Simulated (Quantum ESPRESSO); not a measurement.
# GaAs (6H polytype, cell built by hand): band edges, effective masses and transport, part 2 of 8

Wanted: the gap, valleys, effective masses and constant-relaxation-time transport of GaAs (6H polytype, cell built by hand).

Quantum ESPRESSO 7.5; DFT PBEsol, scalar-relativistic, plane waves, GBRV ultrasoft pseudopotentials.

So far, gap on the ground-state mesh (eV): step 2 (a first look on a coarse mesh) 0.456.

### 3. Relaxing the structure

Band edges move by tens of meV for each per cent of volume, so cell and ions are relaxed before anything is read from the bands.

File relax.in:

```
&CONTROL
  calculation   = 'vc-relax'
  prefix        = 'x'
  outdir        = './tmp'
  pseudo_dir    = './pseudo'
  tprnfor       = .true.
  tstress       = .true.
  forc_conv_thr = 2.0d-05
  etot_conv_thr = 1.0d-07
  nstep         = 40
/
&SYSTEM
  ibrav       = 0
  nat         = 12
  ntyp        = 2
  ecutwfc     = 45.0
  ecutrho     = 270.0
  occupations = 'fixed'
  nbnd        = 74
/
&ELECTRONS
  conv_thr         = 1.0d-11
  mixing_beta      = 0.7
  electron_maxstep = 100
/
&IONS
/
&CELL
  press_conv_thr = 0.1
/
ATOMIC_SPECIES
 Ga     69.7230  Ga.upf
 As     74.9216  As.upf
CELL_PARAMETERS angstrom
     3.998000000    0.000000000    0.000000000
    -1.999000000    3.462370000    0.000000000
     0.000000000    0.000000000   19.586120000
ATOMIC_POSITIONS crystal
 Ga     0.000000000   0.000000000   0.000000000
 Ga     0.333333000   0.666667000   0.166667000
 Ga     0.666667000   0.333333000   0.333333000
 Ga     0.000000000   0.000000000   0.500000000
 Ga     0.666667000   0.333333000   0.666667000
 Ga     0.333333000   0.666667000   0.833333000
 As     0.000000000   0.000000000   0.125000000
 As     0.333333000   0.666667000   0.291667000
 As     0.666667000   0.333333000   0.458333000
 As     0.000000000   0.000000000   0.625000000
 As     0.666667000   0.333333000   0.791667000
 As     0.333333000   0.666667000   0.958333000
K_POINTS automatic
 9 9 2 0 0 0
```

Run with:

```console
> OMP_NUM_THREADS=1 mpirun -n 4 pw.x -nk 4 -in relax.in > relax.out
```

What it wrote:

```text
[banner, memory and clock lines left out]
Program PWSCF v.7.5

     Message from routine setup:
     using ibrav=0 with symmetry is DISCOURAGED, use correct ibrav instead

     G-vector sticks info

     bravais-lattice index     =            0
     lattice parameter (alat)  =       7.5551  a.u.
     unit-cell volume          =    1829.6216 (a.u.)^3
     number of atoms/cell      =           12
     number of atomic types    =            2
     number of electrons       =       144.00
     number of Kohn-Sham states=           74
     kinetic-energy cutoff     =      45.0000  Ry
     charge density cutoff     =     270.0000  Ry
     scf convergence threshold =      1.0E-11
     mixing beta               =       0.7000
     number of iterations used =            8  plain     mixing
     energy convergence thresh.=      1.0E-07
     force convergence thresh. =      2.0E-05
     press convergence thresh. =      1.0E-01
     Exchange-correlation= SLA  PW   PSX  PSC
                           (   1   4  10   8   0   0   0)
     nstep                     =           40

     celldm(1)=   7.555125  celldm(2)=   0.000000  celldm(3)=   0.000000
     celldm(4)=   0.000000  celldm(5)=   0.000000  celldm(6)=   0.000000

     crystal axes: (cart. coord. in units of alat)
               a(1) = (   1.000000   0.000000   0.000000 )
               a(2) = (  -0.500000   0.866026   0.000000 )
               a(3) = (   0.000000   0.000000   4.898979 )

     reciprocal axes: (cart. coord. in units 2 pi/alat)
               b(1) = (  1.000000  0.577350 -0.000000 )
               b(2) = (  0.000000  1.154700  0.000000 )
               b(3) = (  0.000000 -0.000000  0.204124 )

     PseudoPot. # 1 for Ga read from file:
     ./pseudo/Ga.upf
     Pseudo is Ultrasoft + core correction, Zval = 19.0
     Using radial grid of  871 points,  6 beta functions with:
                l(1) =   0
                l(2) =   0
                l(3) =   1
                l(4) =   1
                l(5) =   2
                l(6) =   2
     Q(r) pseudized with  8 coefficients,  rinner =    1.250   1.250   1.250
                                                       1.250   1.250

     PseudoPot. # 2 for As read from file:
     ./pseudo/As.upf
     Pseudo is Ultrasoft + core correction, Zval =  5.0
     Using radial grid of  875 points,  6 beta functions with:
                l(1) =   0
                l(2) =   0
                l(3) =   1
                l(4) =   1
                l(5) =   2
                l(6) =   2
     Q(r) pseudized with  8 coefficients,  rinner =    1.300   1.300   1.300
                                                       1.300   1.300

     atomic species   valence    mass     pseudopotential
     Ga               19.00    69.72300     Ga( 1.00)
     As                5.00    74.92160     As( 1.00)

     12 Sym. Ops. (no inversion) found ( 6 have fractional translation)

   Cartesian axes

     site n.     atom                  positions (alat units)
         1        Ga     tau(   1) = (   0.0000000   0.0000000   0.0000000  )
         2        Ga     tau(   2) = (  -0.0000005   0.5773506   0.8164982  )
         3        Ga     tau(   3) = (   0.5000005   0.2886749   1.6329915  )
         4        Ga     tau(   4) = (   0.0000000   0.0000000   2.4494897  )
         5        Ga     tau(   5) = (   0.5000005   0.2886749   3.2659880  )
         6        Ga     tau(   6) = (  -0.0000005   0.5773506   4.0824813  )
         7        As     tau(   7) = (   0.0000000   0.0000000   0.6123724  )
         8        As     tau(   8) = (  -0.0000005   0.5773506   1.4288707  )
         9        As     tau(   9) = (   0.5000005   0.2886749   2.2453640  )
        10        As     tau(  10) = (   0.0000000   0.0000000   3.0618622  )
        11        As     tau(  11) = (   0.5000005   0.2886749   3.8783604  )
        12        As     tau(  12) = (  -0.0000005   0.5773506   4.6948537  )

     number of k points=    24
                       cart. coord. in units 2pi/alat
        k(    1) = (   0.0000000   0.0000000   0.0000000), wk =   0.0123457
        k(    2) = (   0.0000000   0.0000000  -0.1020621), wk =   0.0123457
        k(    3) = (   0.0000000   0.1283000   0.0000000), wk =   0.0740741
        k(    4) = (   0.0000000   0.1283000  -0.1020621), wk =   0.0740741
        k(    5) = (   0.0000000   0.2566001   0.0000000), wk =   0.0740741
        k(    6) = (   0.0000000   0.2566001  -0.1020621), wk =   0.0740741
        k(    7) = (   0.0000000   0.3849001   0.0000000), wk =   0.0740741
        k(    8) = (   0.0000000   0.3849001  -0.1020621), wk =   0.0740741
        k(    9) = (   0.0000000   0.5132002   0.0000000), wk =   0.0740741
        k(   10) = (   0.0000000   0.5132002  -0.1020621), wk =   0.0740741
        k(   11) = (   0.1111111   0.1924501   0.0000000), wk =   0.0740741
        k(   12) = (   0.1111111   0.1924501  -0.1020621), wk =   0.0740741
        k(   13) = (   0.1111111   0.3207501   0.0000000), wk =   0.1481481
        k(   14) = (   0.1111111   0.3207501  -0.1020621), wk =   0.1481481
        k(   15) = (   0.1111111   0.4490502   0.0000000), wk =   0.1481481
        k(   16) = (   0.1111111   0.4490502  -0.1020621), wk =   0.1481481
[...]
Dense  grid:   137281 G-vectors     FFT dimensions: (  40,  40, 200)

     Smooth grid:    74505 G-vectors     FFT dimensions: (  36,  36, 160)

     Initial potential from superposition of free atoms

     starting charge     137.9986, renormalised to     144.0000
     Starting wfcs are   96 randomized atomic wfcs

     per-process dynamical memory:   175.6 Mb

     Self-consistent Calculation

     iteration #  1     ecut=    45.00 Ry     beta= 0.70
     Davidson diagonalization with overlap
     ethr =  1.00E-02,  avg # of iterations =  3.0

     total energy              =   -2705.45436276 Ry
     estimated scf accuracy    <      38.19548183 Ry

     iteration #  2     ecut=    45.00 Ry     beta= 0.70
     Davidson diagonalization with overlap
     ethr =  1.00E-02,  avg # of iterations =  3.0

     total energy              =   -2726.02401526 Ry
     estimated scf accuracy    <      36.52928615 Ry

     iteration #  3     ecut=    45.00 Ry     beta= 0.70
     Davidson diagonalization with overlap
     ethr =  1.00E-02,  avg # of iterations =  2.3

     total energy              =   -2729.94143214 Ry
     estimated scf accuracy    <       2.35611467 Ry

     iteration #  4     ecut=    45.00 Ry     beta= 0.70
     Davidson diagonalization with overlap
     ethr =  1.64E-03,  avg # of iterations =  2.9

     total energy              =   -2730.04553119 Ry
[...]
6        Ga     tau(   6) = (  -0.0000005   0.5768587   4.0911499  )
         7        As     tau(   7) = (   0.0000000  -0.0000000   0.6150428  )
         8        As     tau(   8) = (  -0.0000005   0.5768587   1.4318727  )
         9        As     tau(   9) = (   0.4995745   0.2884289   2.2482813  )
        10        As     tau(  10) = (   0.0000000   0.0000000   3.0698978  )
        11        As     tau(  11) = (   0.4995745   0.2884289   3.8867277  )
        12        As     tau(  12) = (  -0.0000005   0.5768587   4.7031363  )

     number of k points=    24
                       cart. coord. in units 2pi/alat
[...]
k(   17) = (   0.1112059   0.5778426   0.0000000), wk =   0.0740741
        k(   18) = (   0.1112059   0.5778426  -0.1018390), wk =   0.0740741
        k(   19) = (   0.2224117   0.3852284   0.0000000), wk =   0.0740741
        k(   20) = (   0.2224117   0.3852284  -0.1018390), wk =   0.0740741
        k(   21) = (   0.2224117   0.5136378   0.0000000), wk =   0.1481481
        k(   22) = (   0.2224117   0.5136378  -0.1018390), wk =   0.1481481
        k(   23) = (   0.3336176   0.5778426   0.0000000), wk =   0.0246914
        k(   24) = (   0.3336176   0.5778426  -0.1018390), wk =   0.0246914

     Dense  grid:   137247 G-vectors     FFT dimensions: (  40,  40, 200)

     Smooth grid:    74481 G-vectors     FFT dimensions: (  36,  36, 160)

     Initial potential from superposition of free atoms

     starting charge     137.9986, renormalised to     144.0000
     Starting wfcs are   96 randomized atomic wfcs

     per-process dynamical memory:   194.3 Mb

     Self-consistent Calculation

[...]
c_bands:  2 eigenvalues not converged
     c_bands:  2 eigenvalues not converged
     c_bands:  1 eigenvalues not converged
     c_bands:  2 eigenvalues not converged
     c_bands:  1 eigenvalues not converged
     c_bands:  2 eigenvalues not converged
[...]
total energy              =   -2730.12521024 Ry
[...]
iteration # 13     ecut=    45.00 Ry     beta= 0.70
     Davidson diagonalization with overlap
     ethr =  1.06E-10,  avg # of iterations =  4.0

     total energy              =   -2730.12521030 Ry
     estimated scf accuracy    <          8.6E-09 Ry

     iteration # 14     ecut=    45.00 Ry     beta= 0.70
     Davidson diagonalization with overlap
     ethr =  5.98E-12,  avg # of iterations =  5.4

     total energy              =   -2730.12521031 Ry
     estimated scf accuracy    <          7.5E-09 Ry

     iteration # 15     ecut=    45.00 Ry     beta= 0.70
     Davidson diagonalization with overlap
     ethr =  5.19E-12,  avg # of iterations =  2.8

     total energy              =   -2730.12521031 Ry
     estimated scf accuracy    <          1.7E-10 Ry

     iteration # 16     ecut=    45.00 Ry     beta= 0.70
     Davidson diagonalization with overlap
     ethr =  1.17E-13,  avg # of iterations =  5.7

     total energy              =   -2730.12521031 Ry
     estimated scf accuracy    <          3.9E-11 Ry

     iteration # 17     ecut=    45.00 Ry     beta= 0.70
     Davidson diagonalization with overlap
     ethr =  1.00E-13,  avg # of iterations =  2.0

     total energy              =   -2730.12521031 Ry
     estimated scf accuracy    <          3.3E-12 Ry

     iteration # 18     ecut=    45.00 Ry     beta= 0.70
     Davidson diagonalization with overlap
     ethr =  1.00E-13,  avg # of iterations =  1.0

     total energy              =   -2730.12521031 Ry
     estimated scf accuracy    <          4.7E-13 Ry

     iteration # 19     ecut=    45.00 Ry     beta= 0.70
     Davidson diagonalization with overlap
     ethr =  1.00E-13,  avg # of iterations =  1.0

     total energy              =   -2730.12521031 Ry
     estimated scf accuracy    <          1.8E-13 Ry

     iteration # 20     ecut=    45.00 Ry     beta= 0.70
     Davidson diagonalization with overlap
     ethr =  1.00E-13,  avg # of iterations =  1.0

     End of self-consistent calculation

[...]
k =-0.0000-0.0000-0.1018 (  9224 PWs)   bands (ev):

[...]
k = 0.0000 0.5136 0.0000 (  9354 PWs)   bands (ev):

[...]
k = 0.0000 0.5136-0.1018 (  9356 PWs)   bands (ev):

[...]
k = 0.1112 0.1926 0.0000 (  9322 PWs)   bands (ev):

[...]
k = 0.1112 0.1926-0.1018 (  9298 PWs)   bands (ev):

[...]
k = 0.1112 0.3210 0.0000 (  9334 PWs)   bands (ev):

[...]
k = 0.1112 0.3210-0.1018 (  9342 PWs)   bands (ev):

[...]
k = 0.1112 0.4494 0.0000 (  9334 PWs)   bands (ev):

[...]
k = 0.1112 0.4494-0.1018 (  9366 PWs)   bands (ev):

[...]
k = 0.1112 0.5778 0.0000 (  9334 PWs)   bands (ev):

[...]
8.9756   9.0734

          k = 0.1112 0.5778-0.1018 (  9348 PWs)   bands (ev):

[...]
8.7406   8.7406

          k = 0.2224 0.3852 0.0000 (  9362 PWs)   bands (ev):

[...]
9.3228   9.7132

          k = 0.2224 0.3852-0.1018 (  9370 PWs)   bands (ev):

[...]
9.4756   9.4756

          k = 0.2224 0.5136 0.0000 (  9351 PWs)   bands (ev):

[...]
9.1875   9.4440

          k = 0.2224 0.5136-0.1018 (  9352 PWs)   bands (ev):

[...]
9.2982   9.2982

          k = 0.3336 0.5778 0.0000 (  9342 PWs)   bands (ev):

[...]
9.2684   9.3003

          k = 0.3336 0.5778-0.1018 (  9318 PWs)   bands (ev):

[...]
-86.9792 -86.9792 -86.9785 -86.9785 -86.9771 -86.9771 -86.9756 -86.9756
   -86.9756 -86.9756  -7.6950  -7.6950  -7.6893  -7.6893  -7.6830  -7.6830
    -7.5688  -7.5688  -7.5667  -7.5667  -7.5609  -7.5609  -7.5559  -7.5559
    -7.5507  -7.5507  -7.5505  -7.5505  -7.5241  -7.5241  -7.5235  -7.5235
    -7.5135  -7.5135  -7.5125  -7.5125  -7.5078  -7.5078  -7.5059  -7.5059
    -3.2961  -3.2961  -3.2697  -3.2697  -3.2561  -3.2561   0.5393   0.5393
     0.6491   0.6491   0.7656   0.7656   2.9634   2.9634   3.2654   3.2654
     3.6570   3.6570   4.6367   4.6367   4.9395   4.9395   5.1364   5.1364
     9.7116   9.7156

     highest occupied, lowest unoccupied level (ev):     7.1798    7.6257

!    total energy              =   -2730.12521031 Ry
     estimated scf accuracy    <          9.9E-14 Ry

     The total energy is the sum of the following terms:
     one-electron contribution =   -2443.57431897 Ry
     hartree contribution      =    1268.22485967 Ry
     xc contribution           =    -475.84947346 Ry
     ewald contribution        =   -1078.92627755 Ry

     convergence has been achieved in  20 iterations

     Forces acting on atoms (cartesian axes, Ry/au):

[...]
atom    5 type  1   force =    -0.00000000   -0.00000000   -0.00000615
     atom    6 type  1   force =    -0.00000000   -0.00000000   -0.00002069
     atom    7 type  2   force =     0.00000000   -0.00000000    0.00000506
     atom    8 type  2   force =     0.00000000    0.00000000    0.00001951
     atom    9 type  2   force =     0.00000000   -0.00000000    0.00000861
     atom   10 type  2   force =    -0.00000000    0.00000000    0.00000506
     atom   11 type  2   force =    -0.00000000   -0.00000000    0.00001951
     atom   12 type  2   force =     0.00000000    0.00000000    0.00000861

     Total force =     0.000044     Total SCF correction =     0.000001

     Computing stress (Cartesian axis) and pressure

          total   stress  (Ry/bohr**3)                   (kbar)     P=        0.01
  -0.00000009   0.00000000   0.00000000           -0.01        0.00        0.00
  -0.00000000  -0.00000009  -0.00000000           -0.00       -0.01       -0.00
   0.00000000  -0.00000000   0.00000034            0.00       -0.00        0.05

     XML data file, charge density, pseudopotentials, collected wavefunctions
```

Elapsed: 29 min, on 4 MPI ranks of Arm Neoverse V1, shared host; peak memory 0.35 GiB; 1.9 h of CPU time.

Relaxation path:

```
step  energy less that of the first step (eV)  largest force (eV/Å)  volume (Å³)
   1                                   0.0000                0.0841       271.12
   2                                  -0.0008                0.0524       271.17
   3                                  -0.0015                0.0360       271.24
   4                                  -0.0018                0.0231       271.29
   5                                  -0.0019                0.0165       271.29
   6                                  -0.0019                0.0079       271.27
   7                                  -0.0019                0.0028       271.26
   8                                  -0.0019                0.0013       271.25
   9                                  -0.0019                0.0008       271.25
  10                                  -0.0019                0.0005       271.25
  11                                  -0.0026                0.0005       271.25
```

```
conventional cell, symmetrised  before   after  change
                         a (Å)   3.998   3.995  -0.1 %
                         b (Å)   3.998   3.995  -0.1 %
                         c (Å)  19.586  19.629  +0.2 %
              volume (Å³/atom)   22.59   22.60  +0.0 %
```

Numbers from this step:

```yaml
free_energy: -37145.2458 eV
energy_per_atom: -3095.4371 eV
volume_per_atom: 22.60 Å³
pressure: 0.001 GPa
gap_on_the_ground_state_mesh: 0.4459 eV
```

The relaxation ends with a largest force of 5.3e-4 eV/Å.

(Continued in part 3 of 8.)

[Launcher and loader lines and one remark on files are left out of these logs.]

[Logs are printed without paths, hosts, clocks, repeated set-up lines and the standing remarks that a program may print on its own settings, such as how far it seeks lower states.]

[Hosts, paths, dates, database ids (printed as entryN), source tags and the programs' standing remarks are cut or masked in the printed files.]
